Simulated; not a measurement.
# Cl on Ir(111): change of the work function

Wanted: Δφ(θ) for Cl/Ir(111), starting from the fcc site.

Main program and level: unnamed code; plane-wave DFT, PBE, built-in PAW.

**1. The starting structure**

The cell holds 4 atoms: 4 Ir. Its edges and angles: a = 2.715 Å, b = 2.715 Å, c = 24.651 Å, α = 90.0°, β = 90.0°, γ = 60.0°. Vacuum lies along c.

Structure file:

```cif
data_structure
_symmetry_space_group_name_H-M 'P 1'
_symmetry_Int_Tables_number 1
_cell_length_a 2.7153
_cell_length_b 2.7153
_cell_length_c 24.6511
_cell_angle_alpha 90.000
_cell_angle_beta 90.000
_cell_angle_gamma 60.000
_cell_volume 157.40
loop_
_atom_site_label
_atom_site_type_symbol
_atom_site_fract_x
_atom_site_fract_y
_atom_site_fract_z
_atom_site_occupancy
Ir1 Ir 0.00000 0.00000 0.36510 1
Ir2 Ir 0.33333 0.33333 0.45503 1
Ir3 Ir 0.66667 0.66667 0.54497 1
Ir4 Ir 0.00000 0.00000 0.63490 1
```

**2. The clean slab**

The bare slab comes first, as the zero from which every change is counted. The two lowest layers are held at bulk places and the upper ones relax. The dipole correction removes the false field that a one-sided slab makes across the periodic vacuum, so each face gets a flat vacuum level of its own.

input.yaml

```yaml
crystal:
  lattice:
    - [2.7152900398, 0.0, 0.0]
    - [1.3576450199, 2.3515101531, 0.0]
    - [0.0, 0.0, 24.6510751011]
  atoms:
    - { symbol: Ir, position: [0.0, 0.0, 0.3650956383] }
    - { symbol: Ir, position: [0.3333333333, 0.3333333333, 0.4550318794] }
    - { symbol: Ir, position: [0.6666666667, 0.6666666667, 0.5449681206] }
    - { symbol: Ir, position: [0.0, 0.0, 0.6349043617] }
kpoints:
  mp_grid: { grid: [12, 12, 1] }
hamiltonian:
  xc: pbe
scf:
  occupations: { method: fermi_dirac, width: 0.1 }
  convergence: { dr2_threshold: 1.0e-08 }
efield:
  axis: 3
  dipole_correction: true
  ramp_position: 0.97
  ramp_width: 0.06
relax:
  f_tol: 0.02
  max_steps: 60
  constraints: [{ sites: [0, 1] }]
output:
  write_potential: true
  write_density: true
  volumetric_format: npy
```

The run is started by

```
dft run input.yaml --threads 4 --pin off --max-ram 16384MiB --backend cpu --events-out ev --progress --plain --runs-dir out
```

Numbers of over 12 decimals in the logs are rounded to 6 here.

The program printed:

```text
Engine: dft, aarch64-unknown-linux-gnu
Pseudopotentials: kind: paw
Pseudopotential: Ir, paw, valence charge 17, recommended cutoff 420 eV (normal), Ir.paw
Functional definition: PBE
  parameter kappa = 0.804
  parameter beta = 0.066725
  exchange = pbe_x(kappa = kappa, mu = beta*pi^2/3)
  correlation = pbe_c(beta = beta)
Crystal: 4 atoms, lattice volume = 157.398 Å³
Basis set: ecut = 420 eV, 3101 PW (Γ), exchange–correlation on 40×40×360 points (8 copies of the dense FFT grid, shifted against one another)
Bands: 41, of which v1, the nominal top of the filled ones, is band 34 counted from 1 (33 counted from 0)
Symmetry: 6 space group operations
k-points: 19 of 144 (time reversal used)
Non-local potential: Ir, projectors of the file, l = 0: 3, l = 1: 2, l = 2: 2, l = 3: 1
PAW form: soft (Blöchl's): semilocal exchange-correlation on the pseudo side does not see the compensation charge
PAW one-centre angular grid: Ir, 590 points (default); XC on 64 Gauss nodes
Initial density: superposition of atomic densities (neutral atoms: chi_scale 0, normalization atom), corrected by the library's trained network
Initial wavefunctions: pseudopotential atomic-orbital guess
Functional: x = pbe(κ = 0.804, μ = 0.219515), c = pbe(β = 0.066725)
SCF iter   1: F=—  HF=-47739.534662 eV  |F-HF|=—  |Δ(HF+E_count)|=         —  Δρ=6.19e-3  dr2=3.30e-1  ethr=1.77e-3  p=0.000 e·Å  D=9.34e-15 V/Å  ΔV_dip=-0.00 eV  dr2_dipole=3.62e-7  V_vac-E_F(+/−)=5.19/5.19 eV  ⟨swp⟩=7.8  Hψ=3557  notcnv=0  defer=2
efield: sawtooth ramp at fractional position 0.9700 (set: `efield.ramp_position`, or a place that a band, a saddle search or an elastic batch's reference lends), width 0.0600; the density the first Hamiltonian is built on has a dipole p = 0.000 e·Å; the dipole correction subtracts the counter field D = 9.34e-15 V/Å, which shifts the + side's vacuum level by -0.00 eV against the − side's; the planar-averaged density in the ramp window peaks in size at 1.1e-5 e/Å³
preconditioner: auto → LDOS  [metal: Δε(μ)=0.097 eV  Ē_g=6.266 eV  σ=0.100 eV  W_gap=0.23  n_scr=18 (ndim 8)  ℏωp=17.8 eV  f_vac=0.579  D(μ)=3.93/eV (n_scr^D=16)  β→1.0]
SCF iter   2: F=—  HF=-47739.532903 eV  |F-HF|=—  |Δ(HF+E_count)|=   1.76e-3  Δρ=2.42e-3  dr2=2.91e-2  ethr=4.85e-4  p=-0.000 e·Å  D=-4.09e-5 V/Å  ΔV_dip=0.00 eV  dr2_dipole=6.08e-7  V_vac-E_F(+/−)=5.47/5.47 eV  ⟨swp⟩=1.8  Hψ=981  notcnv=0  defer=3
SCF iter   3: F=—  HF=-47739.530415 eV  |F-HF|=—  |Δ(HF+E_count)|=   2.49e-3  Δρ=5.42e-4  dr2=4.60e-4  ethr=4.28e-5  p=-0.000 e·Å  D=-3.23e-6 V/Å  ΔV_dip=0.00 eV  dr2_dipole=1.63e-8  V_vac-E_F(+/−)=5.48/5.48 eV  ⟨swp⟩=1.8  Hψ=1050  notcnv=0  defer=3
SCF iter   4: F=—  HF=-47739.530408 eV  |F-HF|=—  |Δ(HF+E_count)|=   6.62e-6  Δρ=1.07e-4  dr2=1.71e-5  ethr=6.77e-7  p=-0.000 e·Å  D=-2.54e-6 V/Å  ΔV_dip=0.00 eV  dr2_dipole=5.97e-10  V_vac-E_F(+/−)=5.49/5.48 eV  ⟨swp⟩=2.5  Hψ=1492  notcnv=0  defer=3
SCF iter   5: F=—  HF=-47739.530409 eV  |F-HF|=—  |Δ(HF+E_count)|=   4.11e-8  Δρ=3.97e-5  dr2=2.38e-6  ethr=2.51e-8  p=-0.000 e·Å  D=-6.64e-7 V/Å  ΔV_dip=0.00 eV  dr2_dipole=1.81e-10  V_vac-E_F(+/−)=5.49/5.49 eV  ⟨swp⟩=3.4  Hψ=1824  notcnv=0  defer=3
SCF iter   6: F=—  HF=-47739.530404 eV  |F-HF|=—  |Δ(HF+E_count)|=   4.32e-6  Δρ=1.67e-5  dr2=6.18e-7  ethr=3.51e-9  p=-0.000 e·Å  D=-9.94e-7 V/Å  ΔV_dip=0.00 eV  dr2_dipole=8.41e-11  V_vac-E_F(+/−)=5.49/5.49 eV  ⟨swp⟩=2.4  Hψ=1311  notcnv=0  defer=3
SCF iter   7: F=—  HF=-47739.530405 eV  |F-HF|=—  |Δ(HF+E_count)|=   3.13e-7  Δρ=3.98e-6  dr2=5.26e-8  ethr=9.08e-10  p=-0.000 e·Å  D=-2.22e-7 V/Å  ΔV_dip=0.00 eV  dr2_dipole=2.79e-12  V_vac-E_F(+/−)=5.49/5.49 eV  ⟨swp⟩=2.8  Hψ=1526  notcnv=0  defer=3
SCF iter   8: F=-47739.530405 eV  HF=-47739.530405 eV  |F-HF|=7.63e-9  |Δ(HF+E_count)|=   1.76e-8  Δρ=1.09e-6  dr2=3.19e-9  ethr=1.47e-11  p=-0.000 e·Å  D=-3.88e-8 V/Å  ΔV_dip=0.00 eV  dr2_dipole=1.15e-14  V_vac-E_F(+/−)=5.49/5.49 eV  ⟨swp⟩=11.1  Hψ=6015  notcnv=0
SCF 1 converged in 8 iterations: F = -47739.530405 eV  dr2 = 3.19e-9
  greatest PAW one-centre occupation: 1.000 electrons in one spin orbital (limit 2), on the Ir atom at site 1 (counted from 0), in its partial waves of l = 0
relax step   1: F+E_penalty+E_count = -47739.53040454 eV  Δ(F+E_penalty+E_count) = +0.000e0 eV  max|allowed force component| = 1.352e-1 eV/Å  Δτ_max = 0.0000 Å  (8 SCF iters, accepted)
Initial density: handed on by an earlier stage of this run
Initial wavefunctions: those handed on with the density
iter 1 solved again at ethr=1.27e-4 eV; its pass at ethr=3.10e-3 eV (dr2=8.61e-2 eV) is discarded
SCF iter   1: F=—  HF=-47739.531032 eV  |F-HF|=—  |Δ(HF+E_count)|=         —  Δρ=2.46e-3  dr2=7.87e-2  ethr=1.27e-4  p=-0.000 e·Å  D=-3.38e-7 V/Å  ΔV_dip=0.00 eV  dr2_dipole=3.17e-2  V_vac-E_F(+/−)=5.48/5.48 eV  ⟨swp⟩=1.9  Hψ=2300  notcnv=0  defer=5
efield: sawtooth ramp at fractional position 0.9700 (set: `efield.ramp_position`, or a place that a band, a saddle search or an elastic batch's reference lends), width 0.0600; the density the first Hamiltonian is built on has a dipole p = -0.000 e·Å; the dipole correction subtracts the counter field D = -3.38e-7 V/Å, which shifts the + side's vacuum level by +0.00 eV against the − side's; the planar-averaged density in the ramp window peaks in size at 2.8e-6 e/Å³
preconditioner: auto → LDOS  [metal: Δε(μ)=0.080 eV  Ē_g=6.312 eV  σ=0.100 eV  W_gap=0.19  n_scr=18 (ndim 8)  ℏωp=17.8 eV  f_vac=0.582  D(μ)=3.84/eV (n_scr^D=16)  β→1.0]
SCF iter   2: F=—  HF=-47739.530295 eV  |F-HF|=—  |Δ(HF+E_count)|=   7.36e-4  Δρ=1.06e-3  dr2=4.86e-3  ethr=1.16e-4  p=0.002 e·Å  D=2.34e-3 V/Å  ΔV_dip=-0.06 eV  dr2_dipole=1.15e-3  V_vac-E_F(+/−)=5.44/5.50 eV  ⟨swp⟩=2.0  Hψ=965  notcnv=0  defer=5
SCF iter   3: F=—  HF=-47739.529492 eV  |F-HF|=—  |Δ(HF+E_count)|=   8.04e-4  Δρ=4.91e-4  dr2=1.58e-3  ethr=7.15e-6  p=0.000 e·Å  D=5.10e-4 V/Å  ΔV_dip=-0.01 eV  dr2_dipole=1.15e-5  V_vac-E_F(+/−)=5.48/5.49 eV  ⟨swp⟩=3.0  Hψ=1497  notcnv=0  defer=5
SCF iter   4: F=—  HF=-47739.529184 eV  |F-HF|=—  |Δ(HF+E_count)|=   3.08e-4  Δρ=7.79e-5  dr2=1.08e-5  ethr=2.32e-6  p=0.001 e·Å  D=9.35e-4 V/Å  ΔV_dip=-0.02 eV  dr2_dipole=1.05e-6  V_vac-E_F(+/−)=5.47/5.49 eV  ⟨swp⟩=2.2  Hψ=1153  notcnv=0  defer=5
SCF iter   5: F=—  HF=-47739.529177 eV  |F-HF|=—  |Δ(HF+E_count)|=   7.14e-6  Δρ=3.71e-5  dr2=3.99e-6  ethr=1.59e-8  p=0.001 e·Å  D=8.37e-4 V/Å  ΔV_dip=-0.02 eV  dr2_dipole=1.40e-8  V_vac-E_F(+/−)=5.47/5.50 eV  ⟨swp⟩=2.9  Hψ=1583  notcnv=0  defer=5
SCF iter   6: F=—  HF=-47739.529168 eV  |F-HF|=—  |Δ(HF+E_count)|=   8.34e-6  Δρ=9.86e-6  dr2=2.12e-7  ethr=5.87e-9  p=0.001 e·Å  D=7.52e-4 V/Å  ΔV_dip=-0.02 eV  dr2_dipole=6.16e-9  V_vac-E_F(+/−)=5.48/5.49 eV  ⟨swp⟩=2.2  Hψ=1200  notcnv=0  defer=5
SCF iter   7: F=—  HF=-47739.529168 eV  |F-HF|=—  |Δ(HF+E_count)|=   2.30e-7  Δρ=4.00e-6  dr2=3.19e-8  ethr=3.11e-10  p=0.001 e·Å  D=7.21e-4 V/Å  ΔV_dip=-0.02 eV  dr2_dipole=6.66e-9  V_vac-E_F(+/−)=5.48/5.49 eV  ⟨swp⟩=3.1  Hψ=1431  notcnv=0  defer=5
SCF iter   8: F=-47739.529169 eV  HF=-47739.529169 eV  |F-HF|=8.45e-9  |Δ(HF+E_count)|=   8.39e-8  Δρ=1.08e-6  dr2=2.71e-9  ethr=1.47e-11  p=0.001 e·Å  D=7.05e-4 V/Å  ΔV_dip=-0.02 eV  dr2_dipole=3.01e-10  V_vac-E_F(+/−)=5.48/5.49 eV  ⟨swp⟩=11.2  Hψ=5954  notcnv=0
SCF 2 converged in 8 iterations: F = -47739.529169 eV  dr2 = 2.71e-9
  greatest PAW one-centre occupation: 1.000 electrons in one spin orbital (limit 2), on the Ir atom at site 2 (counted from 0), in its partial waves of l = 0
relax step   2: F+E_penalty+E_count = -47739.52916854 eV  Δ(F+E_penalty+E_count) = +1.236e-3 eV  max|allowed force component| = 2.063e-1 eV/Å  Δτ_max = 0.0402 Å  (8 SCF iters, rejected (line search))
SCF iter   1: F=—  HF=-47739.532187 eV  |F-HF|=—  |Δ(HF+E_count)|=         —  Δρ=1.53e-3  dr2=2.86e-2  ethr=4.36e-4  p=0.001 e·Å  D=7.05e-4 V/Å  ΔV_dip=-0.02 eV  dr2_dipole=1.13e-2  V_vac-E_F(+/−)=5.48/5.50 eV  ⟨swp⟩=2.7  Hψ=1390  notcnv=0  defer=5
efield: sawtooth ramp at fractional position 0.9700 (set: `efield.ramp_position`, or a place that a band, a saddle search or an elastic batch's reference lends), width 0.0600; the density the first Hamiltonian is built on has a dipole p = 0.001 e·Å; the dipole correction subtracts the counter field D = 7.05e-4 V/Å, which shifts the + side's vacuum level by -0.02 eV against the − side's; the planar-averaged density in the ramp window peaks in size at 2.3e-6 e/Å³
preconditioner: auto → LDOS  [metal: Δε(μ)=0.082 eV  Ē_g=6.284 eV  σ=0.100 eV  W_gap=0.20  n_scr=18 (ndim 8)  ℏωp=17.8 eV  f_vac=0.581  D(μ)=3.88/eV (n_scr^D=16)  β→1.0]
SCF iter   2: F=—  HF=-47739.531721 eV  |F-HF|=—  |Δ(HF+E_count)|=   4.67e-4  Δρ=6.52e-4  dr2=1.43e-3  ethr=4.20e-5  p=-0.000 e·Å  D=-4.32e-4 V/Å  ΔV_dip=0.01 eV  dr2_dipole=2.25e-4  V_vac-E_F(+/−)=5.50/5.49 eV  ⟨swp⟩=2.1  Hψ=1154  notcnv=0  defer=5
SCF iter   3: F=—  HF=-47739.531476 eV  |F-HF|=—  |Δ(HF+E_count)|=   2.44e-4  Δρ=3.15e-4  dr2=6.21e-4  ethr=2.10e-6  p=0.000 e·Å  D=4.60e-4 V/Å  ΔV_dip=-0.01 eV  dr2_dipole=3.40e-6  V_vac-E_F(+/−)=5.48/5.49 eV  ⟨swp⟩=2.9  Hψ=1511  notcnv=0  defer=5
SCF iter   4: F=—  HF=-47739.531352 eV  |F-HF|=—  |Δ(HF+E_count)|=   1.24e-4  Δρ=4.39e-5  dr2=3.31e-6  ethr=9.13e-7  p=0.000 e·Å  D=1.92e-4 V/Å  ΔV_dip=-0.00 eV  dr2_dipole=7.79e-8  V_vac-E_F(+/−)=5.49/5.49 eV  ⟨swp⟩=2.1  Hψ=1153  notcnv=0  defer=5
SCF iter   5: F=—  HF=-47739.531341 eV  |F-HF|=—  |Δ(HF+E_count)|=   1.07e-5  Δρ=2.02e-5  dr2=1.03e-6  ethr=4.87e-9  p=0.000 e·Å  D=2.40e-4 V/Å  ΔV_dip=-0.01 eV  dr2_dipole=6.27e-9  V_vac-E_F(+/−)=5.49/5.49 eV  ⟨swp⟩=3.1  Hψ=1636  notcnv=0  defer=5
SCF iter   6: F=—  HF=-47739.531341 eV  |F-HF|=—  |Δ(HF+E_count)|=   3.79e-7  Δρ=8.03e-6  dr2=1.31e-7  ethr=1.52e-9  p=0.000 e·Å  D=2.78e-4 V/Å  ΔV_dip=-0.01 eV  dr2_dipole=2.79e-9  V_vac-E_F(+/−)=5.49/5.49 eV  ⟨swp⟩=2.2  Hψ=1171  notcnv=0  defer=5
SCF iter   7: F=—  HF=-47739.531342 eV  |F-HF|=—  |Δ(HF+E_count)|=   1.54e-7  Δρ=2.33e-6  dr2=1.11e-8  ethr=1.93e-10  p=0.000 e·Å  D=2.91e-4 V/Å  ΔV_dip=-0.01 eV  dr2_dipole=3.45e-9  V_vac-E_F(+/−)=5.49/5.49 eV  ⟨swp⟩=2.3  Hψ=1199  notcnv=0  defer=5
SCF iter   8: F=-47739.531342 eV  HF=-47739.531342 eV  |F-HF|=4.76e-9  |Δ(HF+E_count)|=   3.00e-8  Δρ=5.88e-7  dr2=7.07e-10  ethr=1.47e-11  p=0.000 e·Å  D=2.99e-4 V/Å  ΔV_dip=-0.01 eV  dr2_dipole=3.66e-11  V_vac-E_F(+/−)=5.49/5.49 eV  ⟨swp⟩=10.5  Hψ=5643  notcnv=0
SCF 3 converged in 8 iterations: F = -47739.531342 eV  dr2 = 7.07e-10
relax step   3: F+E_penalty+E_count = -47739.53134163 eV  Δ(F+E_penalty+E_count) = -9.371e-4 eV  max|allowed force component| = 2.789e-3 eV/Å  Δτ_max = 0.0158 Å  (8 SCF iters, accepted)
NSCF: frozen V_eff on 19 k-points
the band table was solved once a step of the walk had ended and its energy, with any forces and stress, was formed, with the checks that follow a solve (3881 applications of the Hamiltonian). They found nothing against the state; the energy, forces and stress were not computed again (output.eigenvalues in the input reference)
WARN: The output density's exchange-correlation potential varies sharply where the density is thin. Do not read a vacuum level from v_tot or v_xc, or from such a field of the output density. On a cell that repeats whose density bears no net charge and no dipole along the vacuum's axis use v_es (v_loc + v_h of the components); under efield.dipole_correction with no amplitude use v_es + v_field, which holds any externa [...]
SCF converged after 8 iterations
Free energy (F): -47739.531342 eV
Harris-Foulkes:  -47739.531342 eV  (|F-HF|=4.76e-9)
Internal energy: -47739.398849 eV  (E = F + TS)
E sigma→0 (E₀):  -47739.465095 eV
Entropy (-TS):   -0.132493 eV (-33.123 meV/atom)
Fermi energy:    5.735751 eV
Dipole field:    D = 0.000308 V/Å  (p = 0.000268 e·Å, saw-weighted, corrected)
Work function:   Φ+ = 5.4864 eV   Φ− = 5.4940 eV
Levels:          The Fermi level and band energies are counted from a zero that moves with the ramp; work functions are not
--- Per-component energies (eV) ---
  E_band       = -1671.576538
  E_kinetic    = 2486.113090
  E_local      = -117421.112916  (includes V_loc(G=0)·N_el)
  E_nonlocal   = 291.629511
  E_hartree    = 57547.560114
  E_xc         = -1068.589999
  E_vxc        = -1195.849487  (∫ρ·V_xc dr)
  E_paw        = -36893.549534  (= ΣΔE_a)
  E_vpaw       = -927.471881  (= ΣTr[D̂ρ^β])
  E_aug_tail   = 0.000219  (compensation charges beyond the density's cutoff)
  E_efield     = 0.000000  (sawtooth field / dipole correction)
  E_vefield    = 0.000096  (∫n·V_field dr)
  E_ewald      = 47318.550667
  E_smearing   = -0.132493  (= −TS)
  E_closure    = -0.000000  (closes the sum)
  Σ components = -47739.531342   (vs F -47739.531342, Δ=0.00e0)
--- Forces (eV/Å), atoms counted from 1 ---
  atom   1  Ir     0.00000000    -0.00000000     0.12831674
  atom   2  Ir    -0.00000000    -0.00000000    -0.13090793
  atom   3  Ir     0.00000000     0.00000000    -0.00020093
  atom   4  Ir    -0.00000000     0.00000000     0.00278891
  max |Σ_I F_I| component: 3.21e-6 eV/Å
--- Band table (eV; the first three rows and the last of 19) ---
  k-point 0: bands = [... 30 lower, 2.8245, 4.5654, 4.5654, 4.9154, 4.9154, 5.0203, 5.8533, 5.8533, ... 3 higher]
  k-point 1: bands = [... 30 lower, 3.0292, 4.3234, 4.3914, 4.3950, 4.8764, 4.9658, 5.3069, 5.8533, ... 3 higher]
  k-point 2: bands = [... 30 lower, 3.6025, 3.6292, 3.8672, 4.2957, 4.5009, 4.9807, 5.8191, 5.8473, ... 3 higher]
  k-point 18: bands = [... 30 lower, 4.4076, 4.4245, 5.5716, 6.0441, 6.1830, 6.1849, 11.3203, 11.4245, ... 3 higher]
--- Relaxed structure (3 steps of the walk, 2 accepted, 0 SCFs on fresh bases) ---
  F+E_penalty+E_count = -47739.53134163 eV   max|allowed force component| = 2.789e-3 eV/Å
  atoms:
    - { symbol: Ir, position: [0.0, 0.0, 0.365096] }
    - { symbol: Ir, position: [0.333333, 0.333333, 0.4550318794] }
    - { symbol: Ir, position: [0.666667, 0.666667, 0.544863] }
    - { symbol: Ir, position: [-7.456012734791833e-19, 0, 0.634264] }
```

Elapsed: 9.3 s, on 4 threads of Arm Neoverse V1, shared host; peak memory 0.47 GiB.

Relaxation path:

```csv
step,energy less that of the first step (eV),largest force component (eV/Å)
1,0.0000,0.1352
2,0.0012,0.2063
3,-0.0009,0.0028
```

Relaxation step 2 was tried and not accepted.

The run keeps the 6 symmetry operations that it works with, so distortions that break them were not tested.

The atoms that moved most (Å):

```csv
atom,dx,dy,dz,length
Ir4,0.000,0.000,-0.016,0.016
```

The relaxed structure:

```cif
data_structure
_symmetry_space_group_name_H-M 'P 1'
_symmetry_Int_Tables_number 1
_cell_length_a 2.7153
_cell_length_b 2.7153
_cell_length_c 24.6511
_cell_angle_alpha 90.000
_cell_angle_beta 90.000
_cell_angle_gamma 60.000
_cell_volume 157.40
loop_
_atom_site_label
_atom_site_type_symbol
_atom_site_fract_x
_atom_site_fract_y
_atom_site_fract_z
_atom_site_occupancy
Ir1 Ir 0.00000 0.00000 0.36510 1
Ir2 Ir 0.33333 0.33333 0.45503 1
Ir3 Ir 0.66667 0.66667 0.54486 1
Ir4 Ir 0.00000 0.00000 0.63426 1
```

Numbers from this step:

```
energy at zero smearing   : -47739.4651 eV
work function, upper face : 5.486 eV
dipole along the normal   : 2.68e-4 e·Å
```

Running mean over 2.217 Å of the planar mean; the ramp of the sawtooth is left out. Table of electron's electrostatic potential energy less the Fermi level by z:

z (Å), electron's electrostatic potential energy less the Fermi level (eV) and a bar from the least value:
```
      3.5        5.5 ##############################
      4.0        5.5 ##############################
      4.5        5.5 ##############################
      5.0        5.5 ##############################
      5.5        5.5 ##############################
      6.0        5.4 ##############################
      6.5        5.2 ##############################
      7.0        4.3 ############################
      7.5        0.8 #######################
      8.0       -5.5 #############
      8.5      -10.8 ####
      9.0      -12.7 #
      9.5      -13.1 #
     10.0      -13.3 
     10.5      -13.4 
     11.0      -13.5 
     11.5      -13.6 
     12.0      -13.6 
     12.5      -13.6 
     13.0      -13.6 
     13.5      -13.6 
     14.0      -13.6 
     14.5      -13.5 
     15.0      -13.3 
     15.5      -12.9 #
     16.0      -11.7 ###
     16.5       -7.2 ##########
     17.0       -0.8 ####################
     17.5        3.7 ###########################
     18.0        5.0 #############################
     18.5        5.4 ##############################
     19.0        5.5 ##############################
     19.5        5.5 ##############################
     20.0        5.5 ##############################
     20.5        5.5 ##############################
     21.0        5.5 ##############################
     21.5        5.5 ##############################
```

The relaxation took 3 steps and lowered the energy by 9.4e-4 eV; the largest force on the free atoms ends at 0.0028 eV/Å.

The work function of the upper face is 5.49 eV.

[end of part 1 of 4]

[Logs are printed without paths, hosts, clocks, repeated set-up lines and the standing remarks that a program may print on its own settings, such as how far it seeks lower states.]

[Hosts, paths, dates, database ids (printed as entryN), source tags and the programs' standing remarks are cut or masked in the printed files.]

[Maps of the electrostatic potential energy from the program leave out the sawtooth potential of an applied field or a dipole correction, so their vacuum need not be flat; planar profiles and work functions include it.]
